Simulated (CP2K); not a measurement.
Consider cyclopentenone at its PBE geometry (Å).

```xyz
12

O     2.4537    0.3413   -0.6206
C     1.2617    0.2596   -0.3380
C     0.5178   -1.0228    0.0762
C    -0.9352   -0.5887    0.3327
C    -0.9370    0.8894    0.0449
C     0.2695    1.3581   -0.3265
H     0.6103   -1.7632   -0.7297
H     1.0048   -1.4562    0.9596
H    -1.2646   -0.7839    1.3652
H    -1.6588   -1.1095   -0.3138
H    -1.8416    1.4919    0.1362
H     0.5195    2.3841   -0.5861
```

Method: CP2K XAS_TDP, all-electron GAPW, PBEh(45%), aug-cc-pVDZ, TDA, GW2X-corrected core level, no relativity.

Where do the C K-edge lines lie, and how strong are they?

Leading lines: C2 288.21 eV, C3 290.10 eV, C4 290.21 eV, C5 286.46 eV and C6 286.80 eV. The leading line of an atom is its first one with 35 % of the strongest within 2.5 eV of its lowest line over the strength cut. Core ionisation energies at this level: C4 292.58, C5 292.84, C6 292.28, C2 294.74 and C3 292.25 eV.

The first six lines of each atom with a strength over 0.0015:

```
                      atom  energy (eV)  states  strength, one atom  above the computed threshold
  C2 (bonded to 2 C and O)       288.21       1              0.0616                              
                                 292.64       1              0.0096                              
                                 294.39       1              0.0070                              
                                 295.05       1              0.0030                           yes
                                 295.47       1              0.0218                           yes
                                 295.98       1              0.0017                           yes
C3 (bonded to 2 C and 2 H)       290.10       1              0.0085                              
                                 290.45       1              0.0154                              
                                 291.15       1              0.0027                              
                                 291.82       1              0.0017                              
                                 292.00       1              0.0048                              
                                 292.22       1              0.0065                              
C4 (bonded to 2 C and 2 H)       290.21       1              0.0098                              
                                 290.64       1              0.0209                              
                                 291.40       1              0.0020                              
                                 292.08       1              0.0015                              
                                 292.76       1              0.0035                           yes
                                 292.92       1              0.0091                           yes
  C5 (bonded to 2 C and H)       286.46       1              0.0565                              
                                 290.64       1              0.0108                              
                                 291.53       1              0.0018                              
                                 291.57       1              0.0034                              
                                 292.48       1              0.0048                              
                                 293.06       1              0.0026                           yes
  C6 (bonded to 2 C and H)       286.80       1              0.0356                              
                                 289.81       1              0.0186                              
                                 290.42       1              0.0069                              
                                 291.11       1              0.0062                              
                                 291.48       1              0.0024                              
                                 291.87       1              0.0033
```

Lines are vertical, at one geometry, with no vibrational structure. GW2X ionisation energies and lines can be off by 1 to 2 eV either way, and a good line position may hide errors that cancel. These values hold no scalar relativity, about 0.1 eV for C 1s. Rydberg lines, and the discretised continuum above threshold, depend on the basis and the box.

Measured cost: 41 s on 2 threads of Arm Neoverse V2, shared host (CP2K, core-level spectrum, PBEh(45%), all-electron, C5H6O, 12 atoms, basis aug-cc-pVDZ).

[Banner, clock and machine lines of the logs are left out without a mark of their own.]

[Logs are printed without paths, hosts, clocks, repeated set-up lines and the standing remarks that a program may print on its own settings, such as how far it seeks lower states.]

[Hosts, paths, dates, database ids (printed as entryN), source tags and the programs' standing remarks are cut or masked in the printed files.]
